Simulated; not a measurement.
**I(V) of V(110) + 4 layers W(110) / 4.0 Å vacuum / V(110)**

Wanted: I(V), the biased transmission and the potential profile of V(110) + 4 layers W(110) / 4.0 Å vacuum / V(110).

Program: an electronic-structure code. Level of theory: plane-wave DFT, PBE, PAW files; density and current solved under bias between two reservoirs (Landauer), atoms on ideal sites; PAW set soft_1. Results are calculated unless marked as measured.

**1. Starting point**

The cell holds 28 atoms: 24 V and 4 W. Its edges and angles: a = 2.621 Å, b = 2.621 Å, c = 74.711 Å, α = 90.0°, β = 90.0°, γ = 109.5°. It derives from V and W. Regions: left lead, 16 atoms (12 V and 4 W); right lead, 12 atoms (12 V). Vacuum lies along c.

**2. Under bias**

The density is solved on a 8×8 mesh with one point along the slab's normal, since vacuum closes the cell; the transmission takes a finer 18×18 mesh, because tunnelling weighs small parts of the zone. The current is taken at 300 K, and the energy step of 0.036 eV resolves that Fermi function; the density is filled with the wider smearing of 0.1 eV, which the coarser mesh needs. The outer part of each lead acts as a reservoir. Both signs of the bias are run because the two electrodes differ.

Input file input.yaml:

```yaml
crystal:
  lattice:
    - [1.513, -2.1397051199, 0.0]
    - [1.513, 2.1397051199, 0.0]
    - [0.0, 0.0, 74.7108631414]
  atoms:
    - { symbol: V, position: [0.0, 0.0, 0.0936945406] }
    - { symbol: V, position: [0.5, 0.5, 0.1223343532] }
    - { symbol: V, position: [0.0, 0.0, 0.1509741658] }
    - { symbol: V, position: [0.5, 0.5, 0.1796139784] }
    - { symbol: V, position: [0.0, 0.0, 0.208253791] }
    - { symbol: V, position: [0.5, 0.5, 0.2368936036] }
    - { symbol: V, position: [0.0, 0.0, 0.2655334162] }
    - { symbol: V, position: [0.5, 0.5, 0.2941732288] }
    - { symbol: V, position: [0.0, 0.0, 0.3228130414] }
    - { symbol: V, position: [0.5, 0.5, 0.351452854] }
    - { symbol: V, position: [0.0, 0.0, 0.3800926666] }
    - { symbol: V, position: [0.5, 0.5, 0.4087324792] }
    - { symbol: W, position: [0.0, 0.0, 0.4394345852] }
    - { symbol: W, position: [0.5, 0.5, 0.4721989846] }
    - { symbol: W, position: [0.0, 0.0, 0.5049633839] }
    - { symbol: W, position: [0.5, 0.5, 0.5377277833] }
    - { symbol: V, position: [0.5, 0.5, 0.5912675208] }
    - { symbol: V, position: [0.0, 0.0, 0.6199073334] }
    - { symbol: V, position: [0.5, 0.5, 0.648547146] }
    - { symbol: V, position: [0.0, 0.0, 0.6771869586] }
    - { symbol: V, position: [0.5, 0.5, 0.7058267712] }
    - { symbol: V, position: [0.0, 0.0, 0.7344665838] }
    - { symbol: V, position: [0.5, 0.5, 0.7631063964] }
    - { symbol: V, position: [0.0, 0.0, 0.791746209] }
    - { symbol: V, position: [0.5, 0.5, 0.8203860216] }
    - { symbol: V, position: [0.0, 0.0, 0.8490258342] }
    - { symbol: V, position: [0.5, 0.5, 0.8776656468] }
    - { symbol: V, position: [0.0, 0.0, 0.9063054594] }
kpoints:
  mp_grid: { grid: [8, 8, 1] }
hamiltonian:
  xc: pbe
  pseudopotentials: { kind: paw, paw: { folder: soft_1 } }
scf:
  occupations: { method: fermi_dirac, width: 0.1 }
  max_iter: 80
output:
  current_voltage:
    leads: [[5, 7], [21, 23]]
    bias: [0.5, -0.5, 1.0, -1.0]
    kmesh: [18, 18]
    de: 0.036
    electrode_ends: [15, 16]
  write_potential: true
  write_density: true
  volumetric_format: npy
  elf: true
```

On the command line:

```console
> dft run input.yaml --threads 4 --pin off --max-ram 15360MiB --backend cpu --events-out ev --progress --plain --runs-dir out
```

Numbers of over 12 decimals in the logs are rounded to 6 here.

Log:

```text
Engine: dft, aarch64-unknown-linux-gnu
Pseudopotentials: kind: paw
Pseudopotential: V, paw, valence charge 13, recommended cutoff 420 eV (normal), soft_1/V.paw
Pseudopotential: W, paw, valence charge 14, recommended cutoff 420 eV (normal), soft_1/W.paw
Functional definition: PBE
  parameter kappa = 0.804
  parameter beta = 0.066725
  exchange = pbe_x(kappa = kappa, mu = beta*pi^2/3)
  correlation = pbe_c(beta = beta)
Crystal: 28 atoms, lattice volume = 483.734 Å³
Basis set: ecut = 420 eV, 9443 PW (Γ)
Bands: 221, of which v1, the nominal top of the filled ones, is band 184 counted from 1 (183 counted from 0)
Symmetry: 4 space group operations
Space group: Cmm2 (ITA 35), of the structure as read, at distance tolerance 7.8e-5 Å
k-points: 21 of 64
Non-local potential: V, projectors of the file, l = 0: 3, l = 1: 2, l = 2: 3, l = 3: 1
Non-local potential: W, projectors of the file, l = 0: 3, l = 1: 2, l = 2: 2, l = 3: 1
PAW form: soft (Blöchl's): semilocal exchange-correlation on the pseudo side does not see the compensation charge
PAW one-centre angular grid: V, 590 points (default); XC on 64 Gauss nodes
PAW one-centre angular grid: W, 590 points (default); XC on 64 Gauss nodes
Initial density: superposition of atomic densities (neutral atoms: chi_scale 0, normalization atom)
Initial wavefunctions: pseudopotential atomic-orbital guess
Functional: x = pbe(κ = 0.804, μ = 0.219515), c = pbe(β = 0.066725)
SCF iter   1: F=—  HF=-111458.141767 eV  |F-HF|=—  |Δ(HF+E_count)|=         —  Δρ=9.54e-2  dr2=3.44e3  ethr=3.10e-3  ⟨swp⟩=8.4  Hψ=19480  notcnv=0
preconditioner: auto → LDOS  [metal: Δε(μ)=0.012 eV  Ē_g=3.561 eV  σ=0.100 eV  W_gap=0.03  n_scr=112 (ndim 8)  ℏωp=20.3 eV  f_vac=0.141  D(μ)=24.06/eV (n_scr^D=248)  β→1.0]
SCF iter   2: F=—  HF=-111486.191299 eV  |F-HF|=—  |Δ(HF+E_count)|=    2.80e1  Δρ=1.48e-1  dr2=7.96e3  ethr=3.10e-3  ⟨swp⟩=17.0  Hψ=55103  notcnv=0  defer=16  recentre
SCF iter   3: F=—  HF=-111440.185279 eV  |F-HF|=—  |Δ(HF+E_count)|=    4.60e1  Δρ=4.45e-2  dr2=5.86e2  ethr=3.10e-3  ⟨swp⟩=16.5  Hψ=29090  notcnv=0  defer=57
SCF iter   4: F=—  HF=-111438.248334 eV  |F-HF|=—  |Δ(HF+E_count)|=    1.94e0  Δρ=2.49e-2  dr2=4.59e1  ethr=3.10e-3  ⟨swp⟩=10.5  Hψ=15536  notcnv=0  defer=61
SCF iter   5: F=—  HF=-111437.739673 eV  |F-HF|=—  |Δ(HF+E_count)|=   5.09e-1  Δρ=9.94e-3  dr2=2.90e1  ethr=3.10e-3  ⟨swp⟩=2.7  Hψ=6482  notcnv=0  defer=5
SCF iter   6: F=—  HF=-111438.289798 eV  |F-HF|=—  |Δ(HF+E_count)|=   5.50e-1  Δρ=6.01e-3  dr2=1.59e1  ethr=3.10e-3  ⟨swp⟩=5.0  Hψ=9430  notcnv=0  defer=9
SCF iter   7: F=—  HF=-111437.721552 eV  |F-HF|=—  |Δ(HF+E_count)|=   5.68e-1  Δρ=2.18e-3  dr2=1.42e0  ethr=3.10e-3  ⟨swp⟩=4.1  Hψ=7470  notcnv=0  defer=7
SCF iter   8: F=—  HF=-111437.666371 eV  |F-HF|=—  |Δ(HF+E_count)|=   5.52e-2  Δρ=9.69e-4  dr2=3.35e-1  ethr=3.86e-4  ⟨swp⟩=3.0  Hψ=6835  notcnv=0  defer=8
SCF iter   9: F=—  HF=-111437.638757 eV  |F-HF|=—  |Δ(HF+E_count)|=   2.76e-2  Δρ=6.34e-4  dr2=4.34e-2  ethr=9.11e-5  ⟨swp⟩=2.7  Hψ=6354  notcnv=0  defer=7
SCF iter  10: F=—  HF=-111437.628905 eV  |F-HF|=—  |Δ(HF+E_count)|=   9.85e-3  Δρ=3.76e-4  dr2=7.52e-2  ethr=1.18e-5  ⟨swp⟩=2.0  Hψ=5920  notcnv=0  defer=3
SCF iter  11: F=—  HF=-111437.627941 eV  |F-HF|=—  |Δ(HF+E_count)|=   9.64e-4  Δρ=1.99e-4  dr2=2.29e-2  ethr=1.18e-5  ⟨swp⟩=1.7  Hψ=4884  notcnv=0  defer=3
SCF iter  12: F=—  HF=-111437.626948 eV  |F-HF|=—  |Δ(HF+E_count)|=   9.94e-4  Δρ=1.05e-4  dr2=7.43e-3  ethr=6.23e-6  ⟨swp⟩=1.9  Hψ=5168  notcnv=0  defer=3
SCF iter  13: F=—  HF=-111437.626250 eV  |F-HF|=—  |Δ(HF+E_count)|=   6.98e-4  Δρ=7.99e-5  dr2=2.44e-3  ethr=2.02e-6  ⟨swp⟩=2.0  Hψ=5537  notcnv=0  defer=3
SCF iter  14: F=—  HF=-111437.625976 eV  |F-HF|=—  |Δ(HF+E_count)|=   2.74e-4  Δρ=3.89e-5  dr2=1.45e-3  ethr=6.63e-7  ⟨swp⟩=2.0  Hψ=5427  notcnv=0  defer=2
SCF iter  15: F=—  HF=-111437.625703 eV  |F-HF|=—  |Δ(HF+E_count)|=   2.73e-4  Δρ=4.44e-5  dr2=2.06e-5  ethr=3.95e-7  ⟨swp⟩=2.3  Hψ=6112  notcnv=0  defer=2
SCF iter  16: F=—  HF=-111437.625588 eV  |F-HF|=—  |Δ(HF+E_count)|=   1.15e-4  Δρ=1.10e-5  dr2=2.04e-6  ethr=5.59e-9  ⟨swp⟩=3.5  Hψ=8727  notcnv=0  defer=2
SCF iter  17: F=—  HF=-111437.625588 eV  |F-HF|=—  |Δ(HF+E_count)|=   1.73e-7  Δρ=3.30e-6  dr2=3.75e-7  ethr=5.55e-10  ⟨swp⟩=2.5  Hψ=6700  notcnv=0  defer=2
SCF iter  18: F=-111437.625588 eV  HF=-111437.625588 eV  |F-HF|=4.16e-8  |Δ(HF+E_count)|=   1.81e-7  Δρ=2.52e-6  dr2=5.93e-8  ethr=2.72e-11  ⟨swp⟩=27.7  Hψ=24374  notcnv=0
SCF 1 converged in 18 iterations: F = -111437.625588 eV  dr2 = 5.93e-8
  greatest PAW one-centre occupation: 1.000 electrons in one spin orbital (limit 2), on the V atom at site 1 (counted from 0), in its partial waves of l = 0
bias +0 V, iteration  1: dr2 2.19e-1 eV, mean Fermi level 13.1930 eV
bias +0 V, iteration  2: dr2 1.15e-3 eV, mean Fermi level 13.1943 eV
bias +0 V, iteration  3: dr2 7.66e-4 eV, mean Fermi level 13.1927 eV
bias +0 V, iteration  4: dr2 5.05e-5 eV, mean Fermi level 13.1936 eV
bias +0 V, iteration  5: dr2 5.06e-5 eV, mean Fermi level 13.1936 eV
bias +0 V, iteration  6: dr2 1.61e-5 eV, mean Fermi level 13.1937 eV
bias +0 V, iteration  7: dr2 1.19e-6 eV, mean Fermi level 13.1938 eV
bias +0 V, iteration  8: dr2 2.20e-8 eV, mean Fermi level 13.1938 eV
bias +0.5 V, iteration  1: dr2 3.17e3 eV, mean Fermi level 13.2171 eV
bias +0.5 V, iteration  2: dr2 7.10e2 eV, mean Fermi level 13.1863 eV
bias +0.5 V, iteration  3: dr2 7.90e0 eV, mean Fermi level 13.1782 eV
bias +0.5 V, iteration  4: dr2 1.07e-1 eV, mean Fermi level 13.1749 eV
bias +0.5 V, iteration  5: dr2 1.98e-2 eV, mean Fermi level 13.1743 eV
bias +0.5 V, iteration  6: dr2 1.15e-3 eV, mean Fermi level 13.1734 eV
bias +0.5 V, iteration  7: dr2 2.81e-3 eV, mean Fermi level 13.1735 eV
bias +0.5 V, iteration  8: dr2 7.32e-5 eV, mean Fermi level 13.1734 eV
bias +0.5 V, iteration  9: dr2 2.43e-6 eV, mean Fermi level 13.1734 eV
bias +0.5 V, iteration 10: dr2 1.91e-6 eV, mean Fermi level 13.1734 eV
bias +0.5 V, iteration 11: dr2 2.57e-6 eV, mean Fermi level 13.1734 eV
bias +0.5 V, iteration 12: dr2 2.76e-8 eV, mean Fermi level 13.1734 eV
bias -0.5 V, iteration  1: dr2 1.37e0 eV, mean Fermi level 13.2104 eV
bias -0.5 V, iteration  2: dr2 1.52e-1 eV, mean Fermi level 13.2109 eV
bias -0.5 V, iteration  3: dr2 1.02e-2 eV, mean Fermi level 13.2097 eV
bias -0.5 V, iteration  4: dr2 2.62e-4 eV, mean Fermi level 13.2099 eV
[...]
bias -1 V, iteration  5: dr2 2.37e-3 eV, mean Fermi level 13.2295 eV
bias -1 V, iteration  6: dr2 2.08e-3 eV, mean Fermi level 13.2292 eV
bias -1 V, iteration  7: dr2 3.19e-4 eV, mean Fermi level 13.2292 eV
bias -1 V, iteration  8: dr2 3.23e-5 eV, mean Fermi level 13.2293 eV
bias -1 V, iteration  9: dr2 4.26e-6 eV, mean Fermi level 13.2293 eV
bias -1 V, iteration 10: dr2 1.63e-6 eV, mean Fermi level 13.2293 eV
bias -1 V, iteration 11: dr2 2.29e-7 eV, mean Fermi level 13.2293 eV
bias -1 V, iteration 12: dr2 2.11e-8 eV, mean Fermi level 13.2293 eV
transmission: 444 of 4368 steps passed
transmission: 876 of 4368 steps passed
[...]
transmission: 4368 of 4368 steps passed
WARN: The output density's exchange-correlation potential varies sharply where the density is thin. Do not read a vacuum level from v_tot or v_xc, or from such a field of the output density. On a cell that repeats whose density bears no net charge and no dipole along the vacuum's axis use v_es (v_loc + v_h of the components); under efield.dipole_correction with no amplitude use v_es + v_field, which holds any externa [...]
SCF converged after 18 iterations
Free energy (F): -111437.625588 eV
Harris-Foulkes:  -111437.625588 eV  (|F-HF|=4.16e-8)
Internal energy: -111436.182028 eV  (E = F + TS)
E sigma→0 (E₀):  -111436.903808 eV
Entropy (-TS):   -1.443560 eV (-51.556 meV/atom)
Fermi energy:    13.189787 eV
--- Per-component energies (eV) ---
  E_band       = -5367.384033
  E_kinetic    = 8762.410712
  E_local      = -533699.109562  (includes V_loc(G=0)·N_el)
  E_nonlocal   = 1853.169068
  E_hartree    = 263927.336265
  E_xc         = -3823.396698
  E_vxc        = -4406.802578  (∫ρ·V_xc dr)
  E_paw        = -61315.778960  (= ΣΔE_a)
  E_vpaw       = -5731.742706  (= ΣTr[D̂ρ^β])
  E_aug_tail   = 0.025048  (compensation charges beyond the density's cutoff)
  E_ewald      = 212859.162099
  E_smearing   = -1.443560  (= −TS)
  E_closure    = 0.000000  (closes the sum)
  Σ components = -111437.625588   (vs F -111437.625588, Δ=0.00e0)
--- Band table (eV; the first three rows and the last of 21) ---
  k-point 0: bands = [... 180 lower, 13.4710, 13.4793, 13.4822, 13.4859, 13.4971, 13.5449, 13.5511, 13.5525, ... 33 higher]
  k-point 1: bands = [... 180 lower, 13.2356, 13.2434, 13.2587, 13.3061, 13.3211, 13.3692, 13.3715, 13.3792, ... 33 higher]
  k-point 2: bands = [... 180 lower, 12.8263, 12.8415, 12.8654, 12.8860, 12.9287, 12.9447, 12.9815, 12.9917, ... 33 higher]
  k-point 20: bands = [... 180 lower, 13.9730, 14.1294, 14.1841, 14.2283, 14.4075, 14.4213, 14.5997, 14.6384, ... 33 higher]
--- Current–voltage curve ---
  leads      : [5, 7] from 7.00 to 30.54 and [21, 23] from 44.17 to 67.71 Å, reservoirs outside 21.98 and 52.73
  electrodes : end at 40.17 and 44.17 Å
  density    : 448 bands, filled at a thermal energy of 1.000e-1 eV; current at 300 K
  bias (V)   current (A)   every other point   every other energy   edges, levels   drop (V)   electrons moved   misfit (meV)   iterations
        +0      0.0000e0            0.0000e0             0.0000e0        0.0000e0     +0.000            0.00e0           32.5   8
      +0.5     5.2302e-6           3.7040e-6            5.2217e-6       7.7587e-8     +0.453           2.82e-3           35.0   12
      -0.5    -4.5694e-6          -3.5520e-6           -4.5820e-6       7.5641e-8     -0.462          -5.21e-4           31.5   9
        +1     7.4116e-6           6.4692e-6            7.4374e-6       8.4168e-8     +0.923           7.94e-3           52.8   11
        -1    -5.7544e-6          -4.6974e-6           -5.7439e-6       1.0884e-7     -0.933          -3.48e-3           43.8   12
  At 0 V the conductance is 1.1950e-5 S, 1.8457e14 S/m².
```

Elapsed: 58 min, on 4 threads of Arm Neoverse V1, shared host; peak memory 7.6 GiB; 3.7 h of CPU time.

This run has no spin polarisation, although V can carry a moment.

This step gave:

* free energy: -111437.6256 eV
* energy at zero smearing: -111436.9038 eV
* Fermi energy: 13.19 eV
* conductance at 0 V: 1.85e14 S/m²
* conductance at 0 V per cell: 0.1542 G₀
* current at 0.5 V: 5.23e-6 A
* voltage drop at 0.5 V: 0.4533 V
* current at -0.5 V: -4.57e-6 A
* voltage drop at -0.5 V: -0.4622 V
* current at 1 V: 7.41e-6 A
* voltage drop at 1 V: 0.9234 V
* current at -1 V: -5.75e-6 A
* voltage drop at -1 V: -0.9327 V
* cell area: 6.475 Å²
* I/V at the lowest positive bias, per cell: 0.1350 G₀

Cell area 6.475 Å². Current through one cell, I against bias:

```tsv
bias (V)	current through one cell, I (μA)
-1.000	-5.75
-0.500	-4.57
0.000	0
0.500	5.23
1.000	7.41
```

Curves for up to five of the biases; the window between the two Fermi levels is ±V/2. Transmission per spin, zone mean against energy, zero at the mean Fermi level; read off at these points:

```tsv
energy (eV)	0 V	0.5 V	-0.5 V	1 V	-1 V
-0.792	-	-	-	0.0775	0.0799
-0.720	-	-	-	0.0928	0.157
-0.648	-	-	-	0.145	0.150
-0.612	-	-	-	0.162	0.131
-0.540	-	0.125	0.0839	0.159	0.105
-0.468	-	0.152	0.121	0.147	0.114
-0.396	-	0.131	0.128	0.145	0.107
-0.360	-	0.135	0.130	0.127	0.0965
-0.288	0.133	0.120	0.1000	0.0965	0.0763
-0.216	0.153	0.141	0.116	0.0805	0.0769
-0.144	0.157	0.114	0.105	0.0690	0.0827
-0.108	0.159	0.123	0.114	0.0729	0.0716
-0.036	0.157	0.131	0.139	0.0963	0.0531
0.000	0.154	0.139	0.143	0.100	0.0457
0.036	0.150	0.149	0.140	0.0821	0.0457
0.108	0.164	0.140	0.109	0.0823	0.0510
0.144	0.149	0.144	0.0993	0.0929	0.0484
0.216	0.146	0.147	0.0955	0.111	0.0699
0.288	0.147	0.118	0.0990	0.0847	0.0876
0.360	-	0.0994	0.0753	0.0696	0.0641
0.396	-	0.0882	0.0693	0.0748	0.0670
0.468	-	0.0765	0.0803	0.0841	0.0692
0.540	-	0.0757	0.0844	0.119	0.0812
0.612	-	-	-	0.131	0.0853
0.648	-	-	-	0.133	0.0878
0.720	-	-	-	0.0922	0.0654
0.792	-	-	-	0.0594	0.0391
```

The open channels of the leads at 0 V, zone mean by energy, zero at the Fermi level:

```tsv
energy (eV)	channels left	channels right
-0.288	1.84	1.83
-0.252	2.01	2.01
-0.216	2.00	2.00
-0.180	1.96	1.96
-0.144	1.91	1.91
-0.108	1.92	1.91
-0.072	1.78	1.78
-0.036	1.73	1.73
0.000	1.70	1.70
0.036	1.67	1.65
0.072	1.61	1.61
0.108	1.55	1.55
0.144	1.43	1.43
0.180	1.34	1.34
0.216	1.30	1.26
0.252	1.14	1.14
0.288	1.09	1.09
```

Hartree potential energy less that at 0 V, planar mean against z:

```tsv
z (Å)	0.5 V (eV)	-0.5 V (eV)	1 V (eV)	-1 V (eV)
0.0	-0.0215	0.0141	-0.0534	0.035
2.5	0.106	-0.113	0.202	-0.220
5.0	0.221	-0.226	0.430	-0.448
7.5	0.230	-0.234	0.448	-0.464
10.0	0.229	-0.234	0.447	-0.464
12.5	0.228	-0.233	0.446	-0.463
15.0	0.225	-0.231	0.441	-0.461
17.5	0.218	-0.224	0.435	-0.454
20.0	0.217	-0.223	0.424	-0.449
22.5	0.208	-0.213	0.413	-0.438
25.0	0.209	-0.216	0.411	-0.437
27.5	0.205	-0.216	0.406	-0.439
30.0	0.206	-0.217	0.392	-0.432
32.5	0.185	-0.188	0.363	-0.356
35.0	0.162	-0.157	0.337	-0.286
37.5	0.139	-0.0834	0.316	-0.144
40.0	-0.00353	0.0256	0.0811	-0.0569
42.5	-0.0953	0.0957	-0.0788	0.162
45.0	-0.199	0.215	-0.370	0.418
47.5	-0.246	0.240	-0.492	0.468
50.0	-0.248	0.250	-0.511	0.492
52.5	-0.242	0.249	-0.502	0.499
55.0	-0.252	0.254	-0.528	0.510
57.5	-0.259	0.256	-0.538	0.521
60.0	-0.267	0.261	-0.548	0.529
62.5	-0.270	0.265	-0.551	0.534
65.0	-0.270	0.266	-0.552	0.535
67.5	-0.270	0.266	-0.552	0.535
70.0	-0.252	0.247	-0.517	0.499
72.5	-0.134	0.127	-0.279	0.261
```

Electrostatic potential energy in the ca plane at fractional y = 0.000, with atoms of V and W within 0.2 Å of it. With pseudopotentials it is smooth inside the atoms' cores, unlike the true potential.

Values in eV, 5 rows by 16 columns, each cell a mean:
```
-26  -4  14  13 -20 -15  14  14  -8 -31   3  12  13 -12 -30   6
 -3  10  12  13   2   4  13  13   7  -8  11  10  12   4  -8  12
 10  13  12  13  11  12  13  12  12   5  13   9  11  11   5  13
-14   5  13  13  -8  -3  13  13   2 -20   8  10  12  -2 -18  10
-26  -7  14  12 -22 -17  14  14 -10 -31   1  12  13 -15 -31   5
```
Columns run along c (16.0 Å, from fractional 0.32 to 0.53 of the cell; values clipped at the 3rd and 97th percentile), rows up along a (2.6 Å). Atoms in or near the plane, at fractional coordinates: V at (0.32, 0.00), V at (0.38, 0.00), W at (0.44, 0.00), W at (0.50, 0.00).

Valence density in the ca plane at fractional y = 0.000, with atoms of V and W within 0.2 Å of it. It is the smooth field of the valence electrons, not physical close to the nuclei.

Ten steps, logarithmic in the rise over the least value, from '0' (0 e/Å³) to '9' (15 e/Å³), each cell a mean:
```
79861000000489851000001477762100100136777410
57630000000257630000001356641001110014665310
13210000000023200000000134420011211002443100
00000000000000000000000112210011211001221000
11100000000011100000000123210011211001232100
35520000000145420000000246531001110013564200
68851000000378740000001467752001110025776410
89962000001589951000001577763100000136777510
```
Columns run along c (16.0 Å, from fractional 0.32 to 0.53 of the cell), rows up along a (2.6 Å). Atoms in or near the plane, at fractional coordinates: V at (0.32, 0.00), V at (0.38, 0.00), W at (0.44, 0.00), W at (0.50, 0.00).

ELF in the ca plane at fractional y = 0.000, with atoms of V and W within 0.2 Å of it. It is the smooth field of the valence electrons, not physical close to the nuclei.

Values, 5 rows by 16 columns, each cell a mean:
```
0.40 0.38 0.36 0.57 0.43 0.39 0.41 0.34 0.28 0.41 0.41 0.35 0.61 0.32 0.39 0.31
0.41 0.36 0.36 0.42 0.31 0.38 0.41 0.37 0.26 0.31 0.35 0.28 0.27 0.38 0.29 0.35
0.42 0.38 0.43 0.35 0.37 0.38 0.43 0.38 0.25 0.29 0.35 0.37 0.25 0.45 0.27 0.45
0.40 0.36 0.33 0.54 0.32 0.38 0.40 0.36 0.27 0.34 0.36 0.27 0.39 0.34 0.32 0.31
0.41 0.39 0.39 0.47 0.47 0.40 0.42 0.34 0.29 0.45 0.44 0.40 0.66 0.33 0.43 0.33
```
Columns run along c (16.0 Å, from fractional 0.46 to 0.67 of the cell), rows up along a (2.6 Å). Atoms in or near the plane, at fractional coordinates: W at (0.50, 0.00), V at (0.62, 0.00).

The biased cycles converged, and the potential of a lead differs from one period to the next by at most 53 meV, more than the few hundredths of an eV wanted.

By hand: at 1 V the transmission averages 0.0942 per spin between −V/2 and V/2, so I ≈ G0 T V = 7.748×10⁻⁵ S × 0.0942 × 1 V = 7.3e-6 A, against 7.4e-6 A from the program's sum.

**3. Slope of the curve**

This step: plane-wave DFT, PBE, PAW files; density and current solved under bias between two reservoirs (Landauer), differences of the sweep; PAW set soft_1.

The dI/dV by differences by bias:

```tsv
bias (V)	dI/dV by differences (G0 a cell)
-0.750	0.0306
-0.250	0.118
0.250	0.135
0.750	0.0563
```

Rectification, by row:

```tsv
|V| (V)	I(+V) / |I(-V)|
0.5	1.145
1	1.288
```

**4. Summary of results**

```json
{
  "conductance at 0 V": "1.8e14 S/m²",
  "current density at -1 V": "-8.89e13 A/m²",
  "current density at -0.5 V": "-7.06e13 A/m²",
  "current density at 0.5 V": "8.08e13 A/m²",
  "current density at 1 V": "1.14e14 A/m²",
  "voltage drop at 1 V": "0.923 V"
}
```

**Reading.** The junction passes 1.1e14 A/m² at 1 V and has a conductance of 1.8e14 S/m² at 0 V. With 0.15 G0 per surface cell the junction lies between tunnelling and contact. 92.3 % of the bias falls between the cuts in the two leads at 1 V, the rest at the reservoirs. From 0.5 to 1 V in size, I/V changes by a factor of 0.71 on the positive branch (sublinear) and 0.63 on the negative one (sublinear). At ±1 V the current is 1.3 times larger when the lower lead has the higher Fermi level, and the half mesh gives the same sense (1.4). The leads' potential fails to repeat by up to 53 meV, more than the few hundredths of an eV wanted. On every other k-point the current differs by up to 29 % (at 0.5 V), so the mesh isn't converged. Spin-orbit coupling is left out, which matters for W. W(110) is compressed by 4.4 % in plane to fit V(110), at its own atomic volume.

[Logs are printed without paths, hosts, clocks, repeated set-up lines and the standing remarks that a program may print on its own settings, such as how far it seeks lower states.]

[Hosts, paths, dates, database ids (printed as entryN), source tags and the programs' standing remarks are cut or masked in the printed files.]
